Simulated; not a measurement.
# A breaking trace: (CH2)4 chain with thiolate ends, between Au (111) faces with adatoms, part 2 of 6

Aim: conductance and force as the electrodes are drawn apart.

DFT PBE, plane waves, PAW; relaxation of a junction, electrodes held but for their tips (the session's first sound run).

So far. Step 2 (Relaxing the junction, displacement -1.2 Å): The largest force component on a free atom ends at 0.014 eV/Å, under the limit of 0.05. 

### 3. Transmission between the leads, displacement -1.2 Å

This step: DFT PBE, plane waves, PAW; transmission of a junction between electrodes.

The cell is now read as a scatterer between two semi-infinite leads, named by two sites one period apart. The scattering states in its self-consistent potential are matched to the leads' states at each energy. A mesh across the current samples the surface zone of the faces.

File input.yaml:

```yaml
crystal:
  lattice:
    - [8.8246926292, 0.0, 0.0]
    - [4.4123463146, 7.6424079975, 0.0]
    - [0.0, 0.0, 22.6791582704]
  atoms:
    - { symbol: Au, position: [0.833333333, 0.833333333, 0.0] }
    - { symbol: Au, position: [0.833333333, 0.166666667, 0.0] }
    - { symbol: Au, position: [0.833333333, 0.5, 0.0] }
    - { symbol: Au, position: [0.166666667, 0.833333333, 0.0] }
    - { symbol: Au, position: [0.166666667, 0.166666667, 0.0] }
    - { symbol: Au, position: [0.166666667, 0.5, 0.0] }
    - { symbol: Au, position: [0.5, 0.833333333, 0.0] }
    - { symbol: Au, position: [0.5, 0.166666667, 0.0] }
    - { symbol: Au, position: [0.5, 0.5, 0.0] }
    - { symbol: Au, position: [0.944444444, 0.944444444, 0.105902393] }
    - { symbol: Au, position: [0.944444444, 0.277777778, 0.105902393] }
    - { symbol: Au, position: [0.944444444, 0.611111111, 0.105902393] }
    - { symbol: Au, position: [0.277777778, 0.944444444, 0.105902393] }
    - { symbol: Au, position: [0.277777778, 0.277777778, 0.105902393] }
    - { symbol: Au, position: [0.277777778, 0.611111111, 0.105902393] }
    - { symbol: Au, position: [0.611111111, 0.944444444, 0.105902393] }
    - { symbol: Au, position: [0.611111111, 0.277777778, 0.105902393] }
    - { symbol: Au, position: [0.611111111, 0.611111111, 0.105902393] }
    - { symbol: Au, position: [0.055555556, 0.055555556, 0.211804785] }
    - { symbol: Au, position: [0.055555556, 0.388888889, 0.211804785] }
    - { symbol: Au, position: [0.055555556, 0.722222222, 0.211804785] }
    - { symbol: Au, position: [0.388888889, 0.055555556, 0.211804785] }
    - { symbol: Au, position: [0.388888889, 0.388888889, 0.211804785] }
    - { symbol: Au, position: [0.388888889, 0.722222222, 0.211804785] }
    - { symbol: Au, position: [0.722222222, 0.055555556, 0.211804785] }
    - { symbol: Au, position: [0.722222222, 0.388888889, 0.211804785] }
    - { symbol: Au, position: [0.722222222, 0.722222222, 0.211804785] }
    - { symbol: Au, position: [0.4942643353, 0.5090189245, 0.307636762] }
    - { symbol: S, position: [0.513296311, 0.5323052119, 0.40657892] }
    - { symbol: C, position: [0.3129007804, 0.548994419, 0.4372521919] }
    - { symbol: C, position: [0.3106233116, 0.5783186212, 0.5036358983] }
    - { symbol: C, position: [0.1652154505, 0.5633816912, 0.5349688961] }
    - { symbol: C, position: [0.1721231087, 0.5764074506, 0.602142907] }
    - { symbol: S, position: [0.3733748813, 0.3888196662, 0.6316831676] }
    - { symbol: H, position: [0.1985463785, 0.656520563, 0.4154704674] }
    - { symbol: H, position: [0.3134942746, 0.4266674906, 0.4277702341] }
    - { symbol: H, position: [0.4373684076, 0.4806343987, 0.5224135728] }
    - { symbol: H, position: [0.2968392477, 0.7074427957, 0.5122840477] }
    - { symbol: H, position: [0.1733029817, 0.4383031172, 0.5233129169] }
    - { symbol: H, position: [0.0356339289, 0.6676184534, 0.5200613657] }
    - { symbol: H, position: [0.0611374876, 0.5734068964, 0.6228151704] }
    - { symbol: H, position: [0.1669419974, 0.698646178, 0.6150735486] }
    - { symbol: Au, position: [0.4974718177, 0.5024426447, 0.6934053784] }
    - { symbol: Au, position: [0.277777778, 0.277777778, 0.788195215] }
    - { symbol: Au, position: [0.277777778, 0.611111111, 0.788195215] }
    - { symbol: Au, position: [0.277777778, 0.944444444, 0.788195215] }
    - { symbol: Au, position: [0.611111111, 0.277777778, 0.788195215] }
    - { symbol: Au, position: [0.611111111, 0.611111111, 0.788195215] }
    - { symbol: Au, position: [0.611111111, 0.944444444, 0.788195215] }
    - { symbol: Au, position: [0.944444444, 0.277777778, 0.788195215] }
    - { symbol: Au, position: [0.944444444, 0.611111111, 0.788195215] }
    - { symbol: Au, position: [0.944444444, 0.944444444, 0.788195215] }
    - { symbol: Au, position: [0.388888889, 0.388888889, 0.894097607] }
    - { symbol: Au, position: [0.388888889, 0.722222222, 0.894097607] }
    - { symbol: Au, position: [0.388888889, 0.055555556, 0.894097607] }
    - { symbol: Au, position: [0.722222222, 0.388888889, 0.894097607] }
    - { symbol: Au, position: [0.722222222, 0.722222222, 0.894097607] }
    - { symbol: Au, position: [0.722222222, 0.055555556, 0.894097607] }
    - { symbol: Au, position: [0.055555556, 0.388888889, 0.894097607] }
    - { symbol: Au, position: [0.055555556, 0.722222222, 0.894097607] }
    - { symbol: Au, position: [0.055555556, 0.055555556, 0.894097607] }
kpoints:
  mp_grid: { grid: [4, 4, 1] }
scf:
  occupations: { method: fermi_dirac, width: 0.1 }
hamiltonian:
  xc: pbe
output:
  transmission:
    leads: [[52, 8]]
    e_range: [-0.42, 0.42]
    de: 0.035
    kmesh: [4, 4]
  write_potential: true
  write_density: true
  volumetric_format: npy
```

Run with:

```console
> dft run input.yaml --threads 16 --pin off --max-ram 61440MiB --backend cuda --events-out ev --progress --plain --runs-dir out --max-vram 78GiB
```

Numbers of over 12 decimals in the logs are rounded to 6 here.

Log:

```text
[...]
Crystal: 61 atoms, lattice volume = 1529.526 Å³
Basis set: ecut = 420 eV, 29925 PW (Γ)
Bands: 558, of which v1, the nominal top of the filled ones, is band 465 counted from 1 (464 counted from 0)
Symmetry: 1 space group operations
[...]
k-points: 10 of 16 (time reversal used)
[...]
SCF iter   1: F=—  HF=-620948.977394 eV  |F-HF|=—  |Δ(HF+E_count)|=         —  Δρ=4.65e-3  dr2=7.68e0  ethr=1.77e-3  ⟨swp⟩=6.0  Hψ=21065  notcnv=0  defer=304
[...]
SCF iter   6: F=—  HF=-620948.593013 eV  |F-HF|=—  |Δ(HF+E_count)|=   5.19e-3  Δρ=1.13e-4  dr2=6.30e-4  ethr=1.86e-7  ⟨swp⟩=2.0  Hψ=7669  notcnv=0  defer=610
[...]
SCF iter   8: F=—  HF=-620948.598362 eV  |F-HF|=—  |Δ(HF+E_count)|=   1.55e-2  Δρ=1.34e-5  dr2=5.79e-6  ethr=1.03e-8  ⟨swp⟩=2.0  Hψ=7723  notcnv=0  defer=611
[...]
SCF iter  10: F=-620948.598362 eV  HF=-620948.598362 eV  |F-HF|=6.62e-8  |Δ(HF+E_count)|=   6.66e-8  Δρ=1.44e-6  dr2=8.44e-8  ethr=1.08e-11  ⟨swp⟩=15.0  Hψ=23431  notcnv=0
SCF 1 converged in 10 iterations: F = -620948.598362 eV  dr2 = 8.44e-8
[...]
transmission: 34 of 340 steps passed
transmission: 68 of 340 steps passed
[...]
transmission: 307 of 340 steps passed
[...]
SCF converged after 10 iterations
[...]
--- Transmission ---
  basis      : 595 plane waves across, 34 finite elements along
  points     : 10, standing for a mesh of 4 x 4
  on the GPU : 10 of these points
  filling    : by the input's occupations and mesh, since the crystals that have channels conduct as metals do. If one of these is a semiconductor, that mesh has misplaced its level
  energies   : 25 from -0.420000 to 0.420000 eV about the Fermi level, 0.035000 eV apart; the leads are filled to 0.000000 eV, and channels, transmission and decay are at 0.000000 eV
  crystal 0  : Au9, at the sites [52, 8], period 2.4018 Å, over 12.01 Å; its Hamiltonian steps by up to 35.7 meV: too much for a lead, lay more layers or, if its atoms are ordered, name the step of that order
    offset         : up to 0.0000 Å between an atom of the period and one for which it stands
    filled         : 50.3 meV under the level at which it is neutral
    channels       : 7.437500e0 a spin
    conductance    : 8.7794e14 S/m² at 300 K; may be off by some 0.0 % by where its bands' edges are placed, 11.7 % from the k-mesh, 0.1 % from the distance to neutral
  junction   : crystal 0 to crystal 0, 0.50 to 20.78 Å
    transmission   : 2.865318e-3 a spin
    conductance    : 3.1389e11 S/m² at 300 K (2.9975e11 on every other point, 3.1046e11 on every other energy)
    error estimate : 1.1 % from the energy spacing and 34.5 % from band edges of the leads and from resonances (wavevectors taken as independent; lower de), 8.7 % from the k-mesh, 89.9 % from the steps of its leads' Hamiltonians or their offsets (lay more layers), 20.9 % from the distance to neutral
    resistance     : 3.1847e0 Ω µm² beyond half of each lead's own
```

Wall time 2.2 min (1 × NVIDIA GB200 with 16 threads of Arm Neoverse V2, shared host); peak memory 9.3 GiB.

Numbers from this step:

```
energy at zero smearing                                      : -620948.2886 eV
transmission at the energy nearest the Fermi level, one spin : 0.002865
step of the lead's Hamiltonian                               : 35.7 meV
conductance of the junction                                  : 0.002732 G₀
conductance of the bulk lead, a 3×3 cell, mean over the mesh : 7.642 G₀
channels of the bulk lead, one spin, mean over the mesh      : 7.438
```

Transmission, one spin against energy, zero at the Fermi level:

| energy (eV) | transmission, one spin |
| --- | --- |
| -0.420 | 0.0797 |
| -0.385 | 0.0686 |
| -0.350 | 0.051 |
| -0.315 | 0.0337 |
| -0.280 | 0.0215 |
| -0.245 | 0.0142 |
| -0.210 | 0.0100 |
| -0.175 | 0.00735 |
| -0.140 | 0.00583 |
| -0.105 | 0.00653 |
| -0.070 | 0.00370 |
| -0.035 | 0.00299 |
| 0.000 | 0.00286 |
| 0.035 | 0.00255 |
| 0.070 | 0.00191 |
| 0.105 | 0.00168 |
| 0.140 | 0.00150 |
| 0.175 | 0.00135 |
| 0.210 | 0.00122 |
| 0.245 | 0.00108 |
| 0.280 | 0.00104 |
| 0.315 | 0.00111 |
| 0.350 | 0.00150 |
| 0.385 | 0.00181 |
| 0.420 | 0.00334 |

The open channels of the lead, one spin by energy, zero at the Fermi level:

energy (eV), open channels of the lead, one spin and a bar from the least value:
```
   -0.420       5.81 
   -0.385       6.56 ############
   -0.350       6.56 ############
   -0.315       6.56 ############
   -0.245       7.69 ##############################
   -0.210       7.69 ##############################
   -0.175       7.69 ##############################
   -0.140       7.69 ##############################
   -0.105       7.69 ##############################
   -0.070       7.69 ##############################
   -0.035       7.69 ##############################
    0.000       7.44 ##########################
    0.035       7.44 ##########################
    0.070       7.69 ##############################
    0.105       7.69 ##############################
    0.140       7.69 ##############################
    0.175       7.69 ##############################
    0.210       7.69 ##############################
    0.245       7.69 ##############################
    0.315       7.31 ########################
    0.350       7.06 ####################
    0.385       7.31 ########################
    0.420       7.31 ########################
```

The planar mean of the electrostatic potential energy, less the Fermi level by z:

| z (Å) | planar mean of the electrostatic potential energy, less the Fermi level (eV) |
| --- | --- |
| 0.0 | -16.2 |
| 0.5 | -10.3 |
| 1.0 | 0.0153 |
| 1.5 | -1.39 |
| 2.0 | -12.5 |
| 2.5 | -15.9 |
| 3.0 | -8.27 |
| 3.5 | 0.455 |
| 4.0 | -3.06 |
| 4.5 | -13.9 |
| 5.0 | -15.0 |
| 5.5 | -5.26 |
| 6.0 | 2.50 |
| 6.5 | 2.99 |
| 7.0 | 2.87 |
| 7.5 | 3.59 |
| 8.0 | 4.72 |
| 8.5 | 4.53 |
| 9.0 | 3.47 |
| 9.5 | 2.48 |
| 10.0 | 3.17 |
| 10.5 | 4.52 |
| 11.0 | 4.14 |
| 11.5 | 2.71 |
| 12.0 | 2.46 |
| 12.5 | 3.99 |
| 13.0 | 4.53 |
| 13.5 | 3.30 |
| 14.0 | 2.17 |
| 14.5 | 2.98 |
| 15.0 | 3.26 |
| 15.5 | 2.82 |
| 16.0 | 2.78 |
| 16.5 | 2.98 |
| 17.0 | -1.10 |
| 17.5 | -12.6 |
| 18.0 | -15.7 |
| 18.5 | -7.23 |
| 19.0 | 0.874 |
| 19.5 | -3.87 |
| 20.0 | -14.5 |
| 20.5 | -15.0 |
| 21.0 | -5.11 |
| 21.5 | 0.715 |
| 22.0 | -6.11 |
| 22.5 | -15.4 |

By hand: the program gives 3.1389 × 10^11 S/m² over the cell's cross-section of 67.44 Å² = 6.744 × 10^-19 m², so one cell conducts 2.117 × 10^-7 S. Divided by G0 = 2e²/h = 7.748 × 10^-5 S this is 0.00273 G0, a resistance of 4724 kΩ.

The conductance is 0.00273 G₀. This chain holds gauche bonds, so it is not the stretched conformer. The lead's Hamiltonian steps by 35.7 meV, which the program calls too much for a lead. The largest term of the program's error estimate is 90 %, from the steps of its leads' Hamiltonians or their offsets.

### 4. Relaxation of the scattering region, displacement -0.6 Å

This step: DFT PBE, plane waves, PAW; relaxation of a junction, electrodes held but for their tips.

The electrodes are moved to a displacement of -0.6 Å, starting from the last relaxed geometry, with the added length put in thirds behind each tip atom and into one gap between the tips; the free atoms then relax.

The cell differs from the one that the last finished run ended in (c 22.679 → 23.279 Å).

File input.yaml:

```yaml
crystal:
  lattice:
    - [8.8246926292, 0.0, 0.0]
    - [4.4123463146, 7.6424079975, 0.0]
    - [0.0, 0.0, 23.2791582704]
  atoms:
    - { symbol: Au, position: [0.833333333, 0.833333333, 0.0] }
    - { symbol: Au, position: [0.833333333, 0.166666667, 0.0] }
    - { symbol: Au, position: [0.833333333, 0.5, 0.0] }
    - { symbol: Au, position: [0.166666667, 0.833333333, 0.0] }
    - { symbol: Au, position: [0.166666667, 0.166666667, 0.0] }
    - { symbol: Au, position: [0.166666667, 0.5, 0.0] }
    - { symbol: Au, position: [0.5, 0.833333333, 0.0] }
    - { symbol: Au, position: [0.5, 0.166666667, 0.0] }
    - { symbol: Au, position: [0.5, 0.5, 0.0] }
    - { symbol: Au, position: [0.944444444, 0.944444444, 0.103172851] }
    - { symbol: Au, position: [0.944444444, 0.277777778, 0.103172851] }
    - { symbol: Au, position: [0.944444444, 0.611111111, 0.103172851] }
    - { symbol: Au, position: [0.277777778, 0.944444444, 0.103172851] }
    - { symbol: Au, position: [0.277777778, 0.277777778, 0.103172851] }
    - { symbol: Au, position: [0.277777778, 0.611111111, 0.103172851] }
    - { symbol: Au, position: [0.611111111, 0.944444444, 0.103172851] }
    - { symbol: Au, position: [0.611111111, 0.277777778, 0.103172851] }
    - { symbol: Au, position: [0.611111111, 0.611111111, 0.103172851] }
    - { symbol: Au, position: [0.055555556, 0.055555556, 0.206345701] }
    - { symbol: Au, position: [0.055555556, 0.388888889, 0.206345701] }
    - { symbol: Au, position: [0.055555556, 0.722222222, 0.206345701] }
    - { symbol: Au, position: [0.388888889, 0.055555556, 0.206345701] }
    - { symbol: Au, position: [0.388888889, 0.388888889, 0.206345701] }
    - { symbol: Au, position: [0.388888889, 0.722222222, 0.206345701] }
    - { symbol: Au, position: [0.722222222, 0.055555556, 0.206345701] }
    - { symbol: Au, position: [0.722222222, 0.388888889, 0.206345701] }
    - { symbol: Au, position: [0.722222222, 0.722222222, 0.206345701] }
    - { symbol: Au, position: [0.494264335, 0.509018924, 0.308299069] }
    - { symbol: S, position: [0.513296311, 0.532305212, 0.404691079] }
    - { symbol: C, position: [0.31290078, 0.548994419, 0.44316515] }
    - { symbol: C, position: [0.310623312, 0.578318621, 0.507837874] }
    - { symbol: C, position: [0.165215451, 0.563381691, 0.538363291] }
    - { symbol: C, position: [0.172123109, 0.576407451, 0.603805951] }
    - { symbol: S, position: [0.373374881, 0.388819666, 0.632584837] }
    - { symbol: H, position: [0.198546378, 0.656520563, 0.413353454] }
    - { symbol: H, position: [0.313494275, 0.426667491, 0.433927581] }
    - { symbol: H, position: [0.437368408, 0.480634399, 0.52613157] }
    - { symbol: H, position: [0.296839248, 0.707442796, 0.516263125] }
    - { symbol: H, position: [0.173302982, 0.438303117, 0.527007735] }
    - { symbol: H, position: [0.035633929, 0.667618453, 0.523839989] }
    - { symbol: H, position: [0.061137488, 0.573406896, 0.623945404] }
    - { symbol: H, position: [0.166941997, 0.698646178, 0.616403316] }
    - { symbol: Au, position: [0.497471818, 0.502442645, 0.692716211] }
    - { symbol: Au, position: [0.277777778, 0.277777778, 0.793654299] }
    - { symbol: Au, position: [0.277777778, 0.611111111, 0.793654299] }
    - { symbol: Au, position: [0.277777778, 0.944444444, 0.793654299] }
    - { symbol: Au, position: [0.611111111, 0.277777778, 0.793654299] }
    - { symbol: Au, position: [0.611111111, 0.611111111, 0.793654299] }
    - { symbol: Au, position: [0.611111111, 0.944444444, 0.793654299] }
    - { symbol: Au, position: [0.944444444, 0.277777778, 0.793654299] }
    - { symbol: Au, position: [0.944444444, 0.611111111, 0.793654299] }
    - { symbol: Au, position: [0.944444444, 0.944444444, 0.793654299] }
    - { symbol: Au, position: [0.388888889, 0.388888889, 0.896827149] }
    - { symbol: Au, position: [0.388888889, 0.722222222, 0.896827149] }
    - { symbol: Au, position: [0.388888889, 0.055555556, 0.896827149] }
    - { symbol: Au, position: [0.722222222, 0.388888889, 0.896827149] }
    - { symbol: Au, position: [0.722222222, 0.722222222, 0.896827149] }
    - { symbol: Au, position: [0.722222222, 0.055555556, 0.896827149] }
    - { symbol: Au, position: [0.055555556, 0.388888889, 0.896827149] }
    - { symbol: Au, position: [0.055555556, 0.722222222, 0.896827149] }
    - { symbol: Au, position: [0.055555556, 0.055555556, 0.896827149] }
kpoints:
  mp_grid: { grid: [2, 2, 1] }
scf:
  occupations: { method: fermi_dirac, width: 0.1 }
hamiltonian:
  xc: pbe
relax:
  constraints:
    - { sites: [0, 1, 2, 3, 4, 5, 6, 7, 8, 9, 10, 11, 12, 13, 14, 15, 16, 17, 18, 19, 20, 21, 22, 23, 24, 25, 26, 43, 44, 45, 46, 47, 48, 49, 50, 51, 52, 53, 54, 55, 56, 57, 58, 59, 60] }
  f_tol: 0.05
  max_steps: 45
```

Log:

```text
[...]
Crystal: 61 atoms, lattice volume = 1569.991 Å³
Basis set: ecut = 420 eV, 30635 PW (Γ), exchange–correlation on 120×120×320 points (8 copies of the dense FFT grid, shifted against one another)
Bands: 558, of which v1, the nominal top of the filled ones, is band 465 counted from 1 (464 counted from 0)
Symmetry: 1 space group operations
[...]
k-points: 4
[...]
- { symbol: H, position: [0.457267, 0.533886, 0.508186] }
    - { symbol: H, position: [0.304666, 0.754029, 0.492453] }
    - { symbol: H, position: [0.200932, 0.477730, 0.521728] }
    - { symbol: H, position: [0.058037, 0.706370, 0.518146] }
    - { symbol: H, position: [0.125129, 0.617148, 0.619512] }
    - { symbol: H, position: [0.222510, 0.745310, 0.601130] }
[...]
- { symbol: Au, position: [0.722222, 0.055555556, 0.896827] }
    - { symbol: Au, position: [0.055556, 0.388889, 0.896827] }
    - { symbol: Au, position: [0.055556, 0.722222, 0.896827] }
    - { symbol: Au, position: [0.055556, 0.055555556, 0.896827] }
[key lines of the parts left out:]
SCF converged after 7 iterations
```

It took 15 s on 1 × NVIDIA GB200 with 16 threads; peak memory 1.7 GiB; 44 s of CPU time.

Relaxation path:

| step | energy less that of the first step (eV) | largest force component (eV/Å) |
| --- | --- | --- |
| 1 | 0.0000 | 2.4380 |
| 2 | -0.3640 | 1.1390 |
| 3 | -0.5027 | 0.4235 |
| 4 | -0.5444 | 0.1873 |
| 5 | -0.5711 | 0.1332 |
| 6 | -0.5819 | 0.1250 |
| 7 | -0.5871 | 0.0508 |
| 8 | -0.5893 | 0.0621 |
| 9 | -0.5909 | 0.0856 |
| 10 | -0.5925 | 0.0435 |
| 11 | -0.5925 | 0.0436 |
| 12 | -0.5939 | 0.0391 |
| 13 | -0.5948 | 0.0369 |
| 14 | -0.5954 | 0.0290 |

The atoms that moved most (Å):

| atom | dx | dy | dz | length |
| --- | --- | --- | --- | --- |
| S34 | 0.802 | 0.368 | -0.457 | 0.994 |
| H42 | 0.696 | 0.357 | -0.356 | 0.859 |
| H41 | 0.758 | 0.334 | -0.103 | 0.835 |
| C33 | 0.666 | 0.347 | -0.260 | 0.795 |
| H38 | 0.275 | 0.356 | -0.554 | 0.714 |
| H37 | 0.411 | 0.407 | -0.418 | 0.713 |
| C31 | 0.315 | 0.321 | -0.402 | 0.603 |
| C32 | 0.428 | 0.318 | -0.219 | 0.576 |

By hand: the energy changes by -0.0905 eV over 0.60 Å, a mean force of -0.151 eV/Å × 1.602 = -0.24 nN, on the relaxations' thin mesh.

The largest force component on a free atom ends at 0.029 eV/Å, under the limit of 0.05. 

[end of part 2 of 6]

[Logs are printed without paths, hosts, clocks, repeated set-up lines and the standing remarks that a program may print on its own settings, such as how far it seeks lower states.]

[Hosts, paths, dates, database ids (printed as entryN), source tags and the programs' standing remarks are cut or masked in the printed files.]
